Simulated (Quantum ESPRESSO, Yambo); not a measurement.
# Converging GW for MoS2 (2H monolayer) in Yambo, part 2 of 2

What does each rung of G0W0 on MoS2 (2H monolayer) buy?

Quantum ESPRESSO 7.5 and Yambo 5.3.0; PBE and many-body steps on it, plane waves. Known limits of the many-body steps: not at the basis limit; no spin-orbit coupling.

So far. Step 2 (Empty states on the mesh, 9×9×1 mesh, 199 bands): On this mesh the gap is 1.657 eV. Step 4 (51 bands, 95.2 eV): The gap on the mesh goes from 1.66 eV to 2.62 eV, a correction of +0.96 eV.

### Step 5. 99 bands, 129.3 eV

Level of this step: G0W0 on PBE, plane waves, norm-conserving pseudopotentials (Yambo).

gw2.in reads:

```
HF_and_locXC
gw0
dyson
ppa
em1d
rim_cut
rim_w
RandQpts= 3000000
RandGvec= 100 RL
CUTGeo= "slab z"
RandGvecW= 9 RL
EXXRLvcs= 72 Ry
VXCRLvcs= 288 Ry
Chimod= "HARTREE"
% BndsRnXp
 1 | 99 |
%
NGsBlkXp= 9.5 Ry
% LongDrXp
 1 | 1 | 0 |
%
% GbndRnge
 1 | 99 |
%
DysSolver= "n"
ExtendOut
PPAPntXp= 27.21138 eV
% QPkrange
 1 | 1 | 12 | 15 |
 12 | 12 | 12 | 15 |
%
```

Run with:

```
$ OMP_NUM_THREADS=1 mpirun -n 4 yambo -F gw2.in -J gw2 -C gw2 > gw2.log
```

What it wrote:

```text
 Yambo, version 5.3.0

 [02] CORE Variables Setup
 =========================

  [... cell, symmetries and grids as in the set-up ...]

  [02.05] Energies & Occupations
  ==============================

  [X] === General ===
  [X] Electronic Temperature                        :  0.000000  0.000000 [eV K]
  [X] Bosonic    Temperature                        :  0.000000  0.000000 [eV K]
  [X] Finite Temperature mode                       : no
  [X] El. density                                   :  0.18495E+24 [cm-3]
  [X] Fermi Level                                   :  0.265295 [eV]

  [X] === Gaps and Widths ===
  [X] Conduction Band Min                           :  1.657368 [eV]
  [X] Valence Band Max                              :  0.000000 [eV]
  [X] Filled Bands                                  :  13
  [X] Empty Bands                                   :   14  199
  [X] Direct Gap                                    :  1.675666 [eV]
  [X] Direct Gap localized at k                     :  12
  [X] Indirect Gap                                  :  1.657368 [eV]
  [X] Indirect Gap between kpts                     :   1  12
  [X] Last valence band width                       :  0.962486 [eV]
  [X] 1st conduction band width                     :  1.095029 [eV]

 [03] Transferred momenta grid and indexing
 ==========================================

 IBZ Q-points                                      :  12
 BZ  Q-points                                      :   81

 K/Q-points units:
 rlu = crystal or reduced units; cc = cartesian coordinates; iku = interal k-units

 Q [ 1]         [rlu]:  0.000000  0.000000  0.000000
 Q [ 2]         [rlu]:  0.14170E-16  0.11111       0.0000
 Q [ 3]         [rlu]:  0.28340E-16  0.22222       0.0000
[...]
< -Wc [Q = 1] > 0.287748E-1 0.430536E-4 * < -Wc [Q = 2] > 0.005265 0.005147
   < -Wc [Q = 3] > 0.001090 0.001073 * < -Wc [Q = 4] > 0.394164E-3 0.390716E-3
   < -Wc [Q = 5] > 0.185542E-3 0.184506E-3 * < -Wc [Q = 6] > 0.001543 0.001515
   < -Wc [Q = 7] > 0.543542E-3 0.538085E-3 * < -Wc [Q = 8] > 0.244781E-3 0.243322E-3
   < -Wc [Q = 9] > 0.128742E-3 0.128210E-3 * < -Wc [Q = 10] > 0.272364E-3 0.270726E-3
   < -Wc [Q = 11] > 0.148117E-3 0.147532E-3 * < -Wc [Q = 12] > 0.914383E-4 0.911776E-4

  Comparison between head Wc = W - v averages: < Wc > [au] RIM-W/RIM

   < -Wc [G = 1,G`=0] > 0.287748E-1 0.430536E-4 * < -Wc [G = 2,G`=0] >-0.001404 0.000000
   < -Wc [G = 3,G`=0] >-0.001404 0.000000 * < -Wc [G = 4,G`=0] >-0.627370E-6  0.00000
   < -Wc [G = 5,G`=0] >-0.627370E-6  0.00000 * < -Wc [G = 6,G`=0] > 0.102883E-3  0.00000
   < -Wc [G = 7,G`=0] > 0.102883E-3  0.00000 * < -Wc [G = 8,G`=0] >-0.150020E-4  0.00000
   < -Wc [G = 9,G`=0] >-0.150020E-4  0.00000

 [10] G0W0 (W PPA)
 =================

 [  GW  ] Bands range     :    1   99
 [GW/PPA] G damping       :  0.100000 [eV]

 QP @ state[ 1 ] K range:  1  1
 QP @ state[ 1 ] b range:  12  15
 QP @ state[ 2 ] K range:  12  12
 QP @ state[ 2 ] b range:  12  15

  Sc/G bands                                       :    1   99
  Sc/G damping                                     :  0.100000 ev
  Sc bands terminator                              : no
  Sx RL components                                 :   9759

  QP @ state[ 1 ] K range                          :  1  1
  QP @ state[ 1 ] b range                          :  12  15
  QP @ state[ 2 ] K range                          :  12  12
  QP @ state[ 2 ] b range                          :  12  15
  GF energies kind                                 : Perdew, Burke & Ernzerhof(X)+Perdew, Burke & Ernzerhof(C)
  GF WF`s kind                                     : Perdew, Burke & Ernzerhof(X)+Perdew, Burke & Ernzerhof(C)
  Xs energies kind                                 : Perdew, Burke & Ernzerhof(X)+Perdew, Burke & Ernzerhof(C)
  Xs WF`s kind                                     : Perdew, Burke & Ernzerhof(X)+Perdew, Burke & Ernzerhof(C)

 [14] Game Over & Game summary
```

This step gave:

| Property | Result |
| --- | --- |
| G0W0 gap on the points computed | 2.621 eV |
| starting gap on the mesh | 1.657 eV |
| k of the valence top | 0.3333, 0.3333, 0 |
| k of the conduction bottom | 0.3333, 0.3333, 0 |
| least direct G0W0 gap on the computed points | 2.621 eV |
| Z at the valence top | 0.7515 |
| Z at the conduction bottom | 0.7476 |

Against G0W0 in Yambo (9×9×1 mesh, 51 bands, screening to 95.2 eV, Godby-Needs plasmon pole), the gap moves by +0.002 eV.

### Step 6. 199 bands, 163.3 eV

gw3.in, as its differences from gw2.in of step 5:

```diff
@@ -15,5 +15,5 @@
 % BndsRnXp
- 1 | 99 |
+ 1 | 199 |
 %
-NGsBlkXp= 9.5 Ry
+NGsBlkXp= 12 Ry
 % LongDrXp
@@ -22,3 +22,3 @@
 % GbndRnge
- 1 | 99 |
+ 1 | 199 |
 %
```

Run with:

```
$ OMP_NUM_THREADS=1 mpirun -n 4 yambo -F gw3.in -J gw3 -C gw3 > gw3.log
```

What it wrote:

```text
 Yambo, version 5.3.0

 [02] CORE Variables Setup
 =========================

  [... cell, symmetries and grids as in the set-up ...]

  [02.05] Energies & Occupations
  ==============================

  [X] === General ===
  [X] Electronic Temperature                        :  0.000000  0.000000 [eV K]
  [X] Bosonic    Temperature                        :  0.000000  0.000000 [eV K]
  [X] Finite Temperature mode                       : no
  [X] El. density                                   :  0.18495E+24 [cm-3]
[...]
QP @ state[ 1 ] b range                          :  12  15
  QP @ state[ 2 ] K range                          :  12  12
  QP @ state[ 2 ] b range                          :  12  15
  GF energies kind                                 : Perdew, Burke & Ernzerhof(X)+Perdew, Burke & Ernzerhof(C)
  GF WF`s kind                                     : Perdew, Burke & Ernzerhof(X)+Perdew, Burke & Ernzerhof(C)
  Xs energies kind                                 : Perdew, Burke & Ernzerhof(X)+Perdew, Burke & Ernzerhof(C)
  Xs WF`s kind                                     : Perdew, Burke & Ernzerhof(X)+Perdew, Burke & Ernzerhof(C)

 [14] Game Over & Game summary
```

Numbers from this step:

```yaml
g0w0_gap_on_the_points_computed: 2.587 eV
starting_gap_on_the_mesh: 1.657 eV
k_of_the_valence_top: 0.3333, 0.3333, 0
k_of_the_conduction_bottom: 0.3333, 0.3333, 0
least_direct_g0w0_gap_on_the_computed_points: 2.587 eV
```

Against G0W0 in Yambo (9×9×1 mesh, 99 bands, screening to 129.3 eV, Godby-Needs plasmon pole), the gap moves by −0.034 eV.

### Step 7. Side by side

| run | mesh | bands | screening cutoff (eV) | DFT gap (eV) | gap on the mesh (eV) | direct (eV) |
| --- | --- | --- | --- | --- | --- | --- |
| 51 bands, 95.2 eV | 9×9×1 | 51 | 95.2 | 1.657 | 2.619 | 2.619 |
| 99 bands, 129.3 eV | 9×9×1 | 99 | 129.3 | 1.657 | 2.621 | 2.621 |
| 199 bands, 163.3 eV | 9×9×1 | 199 | 163.3 | 1.657 | 2.587 | 2.587 |

### Step 8. Results

```yaml
51_bands_95p2_ev: 2.619 eV
99_bands_129p3_ev: 2.621 eV
199_bands_163p3_ev: 2.587 eV
known_limits: not at the basis limit; no spin-orbit coupling
```

**Reading.** From the first rung to the last the gap moves by −0.03 eV. The gap turns back along the series, so no limit is drawn from it. In the G0W0 runs levels were corrected at 2 k points alone, so a gap called «on the mesh» is the least over those, and an edge elsewhere would be missed. The many-body steps are scalar-relativistic: spin-orbit coupling is not in them.

[Paths, hosts, dates, memory and timing lines, banners, echoed tables and standing remarks are left out of the program output.]

[Logs are printed without paths, hosts, clocks, repeated set-up lines and the standing remarks that a program may print on its own settings, such as how far it seeks lower states.]

[Runs of the session that timed out or met a known fault of the program may be left out.]

[Hosts, paths, dates, database ids (printed as entryN), source tags and the programs' standing remarks are cut or masked in the printed files.]
